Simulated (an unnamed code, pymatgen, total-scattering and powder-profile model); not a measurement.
## Nanoparticles of AlGePb: total scattering

Space group P-6m2 (no. 187), a = 4.2897 Å, c = 4.4441 Å.

| site | atom | x | y | z |
| --- | --- | --- | --- | --- |
| 1a | Pb | 0 | 0 | 0 |
| 1d | Ge | 1/3 | 2/3 | 1/2 |
| 1f | Al | 2/3 | 1/3 | 1/2 |

A made-up structure: cell and coordinates come from a PBEsol relaxation of a made-up starting structure.

The strongest bulk X-ray lines for comparison, Q = 2π/d in Å⁻¹: 1.414 (001), 1.691 (100), 2.204 (101), 2.828 (002), 2.929 (110), 3.295 (102), 3.383 (200), 3.666 (201), 4.072 (112), 4.566 (103), 4.693 (211), 5.074 (300), 5.293 (212), 5.425 (203).

Particles are cut from the crystal about its first atom and not relaxed, so they need not be stoichiometric, and a nominal size takes in whole layers of atoms alone. The x-ray intensity is calculated by the Debye equation, I(Q) = Σ fi fj sin(Qr)/(Qr), with B = 0.43 Å², in vacuum. Maxima above Q = 0.8 Å⁻¹ and a tenth of the highest that stand out by 2 % of it or more (shoulders and weak bumps aren't listed), 20 at most, are given as Q in Å⁻¹ (height with the highest as 100, FWHM above the lower neighbouring dip in Å⁻¹, a dash where overlap or the end of the range hides it). Those well below the first Bragg line are fringes of the particle's shape; in small particles that line itself broadens and may shift down.

A sphere (diameter 10 Å), Pb9Ge6Al6, 21 atoms:

1.21 (48, -), 2.07 (100, 0.70), 3.02 (59, -), 4.47 (55, -), 6.16 (41, -), 7.47 (28, -).

A sphere (diameter 16 Å), Pb27Ge30Al30, 87 atoms:

1.63 (41, -), 2.18 (100, 0.39), 2.90 (52, 0.38), 3.52 (38, 0.26), 4.61 (46, -), 5.28 (25, 0.28), 6.23 (33, -), 7.44 (23, -).

A plate (diameter 25.6 Å, thickness along c 5.6 Å), Pb31Ge60Al60, 151 atoms:

2.02 (100, -), 2.94 (93, -), 3.65 (54, -), 4.61 (56, 0.30), 5.05 (37, -), 5.87 (37, -), 6.23 (41, -), 7.49 (26, -), 9.49 (17, -).

Another particle, a sphere, gives: 0.87 (14, 0.16), 1.69 (42, -), 2.19 (100, 0.32), 2.88 (45, -), 3.28 (33, -), 3.64 (31, -), 4.07 (31, 0.23), 4.60 (43, 0.35), 5.29 (22, 0.33), 6.23 (28, -), 7.41 (19, -), 8.32 (15, -), 9.42 (12, -).

**Question.** How large is it?

Scherrer's relation in Q reads D ≈ 2π × 0.9/ΔQ. The narrowest strong maximum with a readable width, at 4.07 Å⁻¹ with ΔQ = 0.23 Å⁻¹, gives 25 Å. That is rough: merged lines widen a maximum, a width read above overlapping tails runs narrow, and for a sphere the mean column length is 3/4 of the diameter; in other shapes each line measures the size along its own normal. The particle was a sphere (diameter 20 Å), Pb71Ge60Al60, 191 atoms.

Small-angle scattering of one of these particles (intensity per atom):

```
Q (Å⁻¹)         I
  0.020  1.45e+05
  0.024  1.45e+05
  0.029  1.44e+05
  0.036  1.44e+05
  0.043  1.43e+05
  0.053  1.41e+05
  0.064  1.39e+05
  0.078  1.36e+05
  0.094  1.31e+05
  0.115  1.24e+05
  0.139  1.15e+05
  0.169  1.03e+05
  0.205  8.62e+04
  0.249  6.61e+04
  0.303  4.37e+04
  0.367  2.23e+04
  0.446  6.71e+03
  0.542       344
  0.658       745
  0.798  1.12e+03
  0.969       245
  1.177       694
  1.429  1.01e+03
```

Q: What do the Guinier range and the first minimum give?

ln I against Q² below Q Rg ≈ 1.1 gives Rg = 6.1 Å (from the coordinates, 6.0 Å). A uniform sphere has Rg = √(3/5) R, so R ≈ 7.9 Å, and its first minimum at QR = 4.49; the minimum of the full curve, at 0.575 Å⁻¹, gives R ≈ 7.8 Å. It is the sphere (diameter 16 Å).

Wall times in the study that this comes from, which may hold more runs than are used here (AlGePb), all on 4 threads of Intel Xeon Platinum 8259CL at 2.50GHz (Skylake/Cascade Lake), shared host:

| program | run | level | atoms | k-mesh | cutoff | wall time |
| --- | --- | --- | --- | --- | --- | --- |
| pymatgen | X-ray powder pattern | – | – | – | – | 2.1 s |
| unnamed code | cell relaxation | PBEsol | 3 | 8×8×6 | 420 eV | 23 s |

[Logs are printed without paths, hosts, clocks, repeated set-up lines and the standing remarks that a program may print on its own settings, such as how far it seeks lower states.]

[A formula made up here can match a known compound.]
